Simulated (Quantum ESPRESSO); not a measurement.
# InP (F-43m): phonons by linear response, part 2 of 3

Wanted: phonon bands, density of states and zone-centre response of InP (F-43m).

Quantum ESPRESSO 7.5; DFT LDA, scalar-relativistic, plane waves, PseudoDojo norm-conserving pseudopotentials.

So far. Step 2 (A probe with smearing): A gap of 1.3 eV opens on this mesh, so the crystal is taken as an insulator; the start stands at -1.4 GPa. Step 4 (Self-consistent run for the response): The cell stands at 0 GPa, close enough for phonons.

The database entry behind the starting cell differs from later determinations by our own check (0.1 to 0.3 % short, probably kX units), so it need not match the best structure at ambient conditions.

**7. Zone-centre response, volume × 0.97**

File ph.in:

```
phonons
&INPUTPH
  prefix = 'x'
  outdir = './tmp'
  fildyn = 's.dyn'
  tr2_ph = 1.0d-18
  epsil  = .true.
/
0.000000000000 0.000000000000 0.000000000000
```

On the command line:

```bash
$ OMP_NUM_THREADS=1 mpirun -n 4 ph.x -nk 4 -in ph.in > ph.out
```

The log of the run:

```text
[banners, grids, parts of the stress and lines that vanish by symmetry left out]
[banner, memory and clock lines left out]
Program PHONON v.7.5

     ./tmp/x.save/

     IMPORTANT: XC functional enforced from input :
     Exchange-correlation= PW
                           (   1   4   0   0   0   0   0)
     Any further DFT definition will be discarded
     Please, verify this is what you really want

     G-vector sticks info

     Reading collected, re-writing distributed wavefunctions in ./tmp/

     Number and degeneracy of irreps per q-point
       N         xq(1)         xq(2)         xq(3)   N irreps
       1   0.000000000   0.000000000   0.000000000       2
        3   3

     Calculation of q =    0.0000000   0.0000000   0.0000000

     phonons

     bravais-lattice index     =            0
     lattice parameter (alat)  =       7.7020  a.u.
     unit-cell volume          =     323.0675 (a.u.)^3
     number of atoms/cell      =            2
     number of atomic types    =            2
     kinetic-energy cut-off    =      77.0000  Ry
     charge density cut-off    =     308.0000  Ry
     convergence threshold     =      1.0E-18
     beta                      =       0.7000
     number of iterations used =            4
     Exchange-correlation= PW
                           (   1   4   0   0   0   0   0)

     celldm(1)=    7.70199  celldm(2)=    0.00000  celldm(3)=    0.00000
     celldm(4)=    0.00000  celldm(5)=    0.00000  celldm(6)=    0.00000

     crystal axes: (cart. coord. in units of alat)
               a(1) = ( -0.7071  0.0000  0.7071 )
               a(2) = (  0.0000  0.7071  0.7071 )
               a(3) = ( -0.7071  0.7071  0.0000 )

     reciprocal axes: (cart. coord. in units 2 pi/alat)
               b(1) = ( -0.7071 -0.7071  0.7071 )
               b(2) = (  0.7071  0.7071  0.7071 )
               b(3) = ( -0.7071  0.7071 -0.7071 )

     Atoms inside the unit cell:

     Cartesian axes

     site n.  atom      mass           positions (alat units)
        1  In    114.8180   tau(    1) = (    0.00000    0.00000    0.00000  )
        2  P      30.9738   tau(    2) = (   -0.35355    0.35355    0.35355  )

     Computing dynamical matrix for
                    q = (   0.0000000   0.0000000   0.0000000 )

     25 Sym.Ops. (with q -> -q+G )

     G cutoff =  462.8033  (  29603 G-vectors)     FFT grid: ( 45, 45, 45)
     number of k points=    60
                       cart. coord. in units 2pi/alat
        k(    1) = (  -0.0441942   0.0441942   0.0441942), wk =   0.0078125
        k(    2) = (  -0.1325825   0.1325825  -0.0441942), wk =   0.0234375
        k(    3) = (  -0.2209709   0.2209709  -0.1325825), wk =   0.0234375
        [... further k-points left out ...]

     PseudoPot. # 1 for In read from file:
     ./pseudo/In.upf
     Pseudo is Norm-conserving + core correction, Zval = 13.0
     Using radial grid of 1894 points,  6 beta functions with:
                l(1) =   0
                l(2) =   0
                l(3) =   1
                l(4) =   1
                l(5) =   2
                l(6) =   2

     PseudoPot. # 2 for P  read from file:
     ./pseudo/P.upf
     Pseudo is Norm-conserving + core correction, Zval =  5.0
     Using radial grid of 1298 points,  6 beta functions with:
                l(1) =   0
                l(2) =   0
                l(3) =   1
                l(4) =   1
                l(5) =   2
                l(6) =   2

     Mode symmetry, T_d (-43m)  point group:

     Electric field:
     Dielectric constant
     Born effective charges as d Force / d E

     Atomic displacements:
     There are    2 irreducible representations

     Representation     1      3 modes -  To be done

     Representation     2      3 modes -  To be done

     Alpha used in Ewald sum =   2.8000

     Electric Fields Calculation

      iter #   1   av.it.:   8.7
      thresh= 1.000E-02 alpha_mix =  0.700 |ddv_scf|^2 =  1.984E-07

      iter #   2   av.it.:  15.9
      thresh= 4.454E-05 alpha_mix =  0.700 |ddv_scf|^2 =  1.992E-08

      iter #   3   av.it.:  15.9
      thresh= 1.411E-05 alpha_mix =  0.700 |ddv_scf|^2 =  2.438E-10

      iter #   4   av.it.:  16.5
      thresh= 1.561E-06 alpha_mix =  0.700 |ddv_scf|^2 =  4.169E-11

      iter #   5   av.it.:  15.9
      thresh= 6.456E-07 alpha_mix =  0.700 |ddv_scf|^2 =  7.251E-13

      iter #   6   av.it.:  15.5
      thresh= 8.515E-08 alpha_mix =  0.700 |ddv_scf|^2 =  9.159E-15

      iter #   7   av.it.:  15.8
      thresh= 9.570E-09 alpha_mix =  0.700 |ddv_scf|^2 =  2.030E-16

      iter #   8   av.it.:  16.1
      thresh= 1.425E-09 alpha_mix =  0.700 |ddv_scf|^2 =  3.649E-19

     End of electric fields calculation

          Dielectric constant in cartesian axis

          (      11.086742511       0.000000000       0.000000000 )
          (       0.000000000      11.086742511      -0.000000000 )
          (       0.000000000      -0.000000000      11.086742511 )

          Effective charges (d Force / dE) in cartesian axis without acoustic sum rule applied (asr)

           atom    1  In    Mean Z*:        2.41455
      Ex  (        2.41455        0.00000       -0.00000 )
      Ey  (       -0.00000        2.41455       -0.00000 )
      Ez  (       -0.00000       -0.00000        2.41455 )
           atom    2  P     Mean Z*:       -2.41539
      Ex  (       -2.41539       -0.00000       -0.00000 )
      Ey  (       -0.00000       -2.41539       -0.00000 )
      Ez  (       -0.00000       -0.00000       -2.41539 )

          Effective charges Sum: Mean:       -0.00084
             -0.00084       -0.00000       -0.00000
             -0.00000       -0.00084       -0.00000
             -0.00000       -0.00000       -0.00084

          Effective charges (d Force / dE) in cartesian axis with asr applied:
           atom    1  In    Mean Z*:        2.41497
      E*x (        2.41497        0.00000       -0.00000 )
      E*y (        0.00000        2.41497        0.00000 )
      E*z (        0.00000       -0.00000        2.41497 )
           atom    2  P     Mean Z*:       -2.41497
      E*x (       -2.41497       -0.00000        0.00000 )
      E*y (       -0.00000       -2.41497       -0.00000 )
      E*z (       -0.00000        0.00000       -2.41497 )

     Representation #   1 modes #   1   2   3

     Self-consistent Calculation

      iter #   1   av.it.:   7.0
      thresh= 1.000E-02 alpha_mix =  0.700 |ddv_scf|^2 =  5.473E-08

      iter #   2   av.it.:  16.0
      thresh= 2.340E-05 alpha_mix =  0.700 |ddv_scf|^2 =  6.497E-09

      iter #   3   av.it.:  16.0
      thresh= 8.060E-06 alpha_mix =  0.700 |ddv_scf|^2 =  8.663E-11

      iter #   4   av.it.:  16.3
      thresh= 9.307E-07 alpha_mix =  0.700 |ddv_scf|^2 =  1.088E-11

      iter #   5   av.it.:  16.0
      thresh= 3.298E-07 alpha_mix =  0.700 |ddv_scf|^2 =  3.777E-14

      iter #   6   av.it.:  15.8
      thresh= 1.944E-08 alpha_mix =  0.700 |ddv_scf|^2 =  2.891E-16

[...]
End of self-consistent calculation

     Convergence has been achieved

     Representation #   2 modes #   4   5   6

     Self-consistent Calculation

[...]
iter #   3   av.it.:  16.1
      thresh= 7.594E-05 alpha_mix =  0.700 |ddv_scf|^2 =  4.359E-10

      iter #   4   av.it.:  16.3
      thresh= 2.088E-06 alpha_mix =  0.700 |ddv_scf|^2 =  7.725E-12

      iter #   5   av.it.:  15.4
      thresh= 2.779E-07 alpha_mix =  0.700 |ddv_scf|^2 =  7.207E-13

      iter #   6   av.it.:  16.0
      thresh= 8.489E-08 alpha_mix =  0.700 |ddv_scf|^2 =  3.755E-15

      iter #   7   av.it.:  15.5
      thresh= 6.128E-09 alpha_mix =  0.700 |ddv_scf|^2 =  1.107E-16

      iter #   8   av.it.:  16.0
      thresh= 1.052E-09 alpha_mix =  0.700 |ddv_scf|^2 =  1.596E-18

      iter #   9   av.it.:  15.7
      thresh= 1.263E-10 alpha_mix =  0.700 |ddv_scf|^2 =  6.847E-20

     End of self-consistent calculation

     Convergence has been achieved

     Number of q in the star =    1
     List of q in the star:
          1   0.000000000   0.000000000   0.000000000

          Dielectric constant in cartesian axis

          (      11.086742511       0.000000000       0.000000000 )
          (       0.000000000      11.086742511      -0.000000000 )
          (       0.000000000      -0.000000000      11.086742511 )

          Effective charges (d Force / dE) in cartesian axis without acoustic sum rule applied (asr)

           atom    1  In    Mean Z*:        2.41455
      Ex  (        2.41455        0.00000       -0.00000 )
      Ey  (       -0.00000        2.41455       -0.00000 )
      Ez  (       -0.00000       -0.00000        2.41455 )
           atom    2  P     Mean Z*:       -2.41539
      Ex  (       -2.41539       -0.00000       -0.00000 )
      Ey  (       -0.00000       -2.41539       -0.00000 )
      Ez  (       -0.00000       -0.00000       -2.41539 )

          Effective charges Sum: Mean:       -0.00084
             -0.00084       -0.00000       -0.00000
             -0.00000       -0.00084       -0.00000
             -0.00000       -0.00000       -0.00084

          Effective charges (d Force / dE) in cartesian axis with asr applied:
           atom    1  In    Mean Z*:        2.41497
      E*x (        2.41497        0.00000       -0.00000 )
      E*y (        0.00000        2.41497        0.00000 )
      E*z (        0.00000       -0.00000        2.41497 )
           atom    2  P     Mean Z*:       -2.41497
      E*x (       -2.41497       -0.00000        0.00000 )
      E*y (       -0.00000       -2.41497       -0.00000 )
      E*z (       -0.00000        0.00000       -2.41497 )

     Diagonalizing the dynamical matrix

     q = (    0.000000000   0.000000000   0.000000000 )

 **************************************************************************
     freq (    1) =      -0.043454 [THz] =      -1.449462 [cm-1]
     freq (    2) =      -0.043454 [THz] =      -1.449462 [cm-1]
     freq (    3) =      -0.043454 [THz] =      -1.449462 [cm-1]
     freq (    4) =       9.488072 [THz] =     316.488021 [cm-1]
     freq (    5) =       9.488072 [THz] =     316.488021 [cm-1]
     freq (    6) =       9.488072 [THz] =     316.488021 [cm-1]
 **************************************************************************

     Mode symmetry, T_d (-43m)  point group:

     freq (   1-   3) =         -1.4  [cm-1]   --> T_2  G_15 P_4   I+R
     freq (   4-   6) =        316.5  [cm-1]   --> T_2  G_15 P_4   I+R
```

Wall time 6.2 min (4 MPI ranks of Arm Neoverse V1, shared host); 25 min of CPU time.

Read from the output:

- miss of the charge sum rule: 8.40e-4 e
- largest acoustic frequency at the zone centre before the sum rule: -1.45 cm⁻¹
- highest optical zone-centre mode (no LO-TO term): 316.5 cm⁻¹
- lowest optical zone-centre mode: 316.5 cm⁻¹
- mean high-frequency dielectric constant: 11.09
- largest Born charge in size (third of the trace): 2.415 e

Optical modes; normalised displacements of the dynamical-matrix file. Modes at Γ, with each element's share of the kinetic energy:

| mode | frequency (cm⁻¹) | symmetry | In % | P % |
| --- | --- | --- | --- | --- |
| 1 | 316.5 | T2 | 21 | 79 |
| 2 | 316.5 | T2 | 21 | 79 |
| 3 | 316.5 | T2 | 21 | 79 |

Displacements in mode 2 (316.5 cm⁻¹), the largest set to 1:
```
In1  0.07  0.08 -0.27
P2  -0.26 -0.29  1.00
```

Born charge (rows field, columns displacement), before the sum rule (e), principal values of the symmetric part by kind of site:

| atom | atoms with these values | low | middle | high | mean |
| --- | --- | --- | --- | --- | --- |
| In1 | 1 | 2.41 | 2.41 | 2.41 | 2.41 |
| P2 | 1 | -2.42 | -2.42 | -2.42 | -2.42 |

In full for P2:

```
-2.42  0.00  0.00
 0.00 -2.42  0.00
 0.00  0.00 -2.42
```

High-frequency dielectric tensor:

```
11.09  0.00  0.00
 0.00 11.09  0.00
 0.00  0.00 11.09
```

The highest optical mode without the LO-TO term lies at 316.5 cm⁻¹.

**8. Self-consistent run for the response, volume × 1.03**

File scf.in:

```
&CONTROL
  calculation = 'scf'
  prefix      = 'x'
  outdir      = './tmp'
  pseudo_dir  = './pseudo'
  tprnfor     = .true.
  tstress     = .true.
/
&SYSTEM
  ibrav       = 0
  nat         = 2
  ntyp        = 2
  ecutwfc     = 77.0
  occupations = 'fixed'
  nbnd        = 11
/
&ELECTRONS
  conv_thr         = 1.0d-12
  mixing_beta      = 0.7
  electron_maxstep = 100
/
ATOMIC_SPECIES
 In    114.8180  In.upf
 P      30.9738  P.upf
CELL_PARAMETERS angstrom
    -2.940203367    0.000000000    2.940203367
     0.000000000    2.940203367    2.940203367
    -2.940203367    2.940203367    0.000000000
ATOMIC_POSITIONS crystal
 In     0.000000000   0.000000000   0.000000000
 P      0.250000000   0.250000000   0.250000000
K_POINTS automatic
 8 8 8 1 1 1
```

On the command line:

```bash
$ OMP_NUM_THREADS=1 mpirun -n 4 pw.x -nk 4 -in scf.in > scf.out
```

The log of the run:

```text
[banners, grids, parts of the stress and lines that vanish by symmetry left out]
[banner, memory and clock lines left out]
Program PWSCF v.7.5

[...]
kinetic-energy cutoff     =      77.0000  Ry
     charge density cutoff     =     308.0000  Ry
     scf convergence threshold =      1.0E-12
[...]
Exchange-correlation= SLA  PW   NOGX NOGC
                           (   1   4   0   0   0   0   0)
[...]
24 Sym. Ops. (no inversion) found
[...]
number of k points=    60
[...]
c_bands:  1 eigenvalues not converged
[...]
End of self-consistent calculation
[...]
highest occupied, lowest unoccupied level (ev):     6.7028    7.7329
!    total energy              =    -146.43819779 Ry
[...]
convergence has been achieved in  11 iterations
[...]
atom    1 type  1   force =     0.00000000   -0.00000000    0.00000000
     atom    2 type  2   force =     0.00000000    0.00000000    0.00000000
     Total force =     0.000000     Total SCF correction =     0.000000
[...]
total   stress  (Ry/bohr**3)                   (kbar)     P=      -19.65
[...]
XML data file, charge density, pseudopotentials, collected wavefunctions
```

It took 16 s on 4 MPI ranks; 65 s of CPU time.

This step gave:

```yaml
volume_per_atom: 25.42 Å³
pressure: -1.965 GPa
gap_on_the_k_mesh: 1.030 eV
```

(Continued in part 3 of 3.)

[Host names and launcher messages were left out of these logs when they were recorded.]

[Logs are printed without paths, hosts, clocks, repeated set-up lines and the standing remarks that a program may print on its own settings, such as how far it seeks lower states.]

[Hosts, paths, dates, database ids (printed as entryN), source tags and the programs' standing remarks are cut or masked in the printed files.]
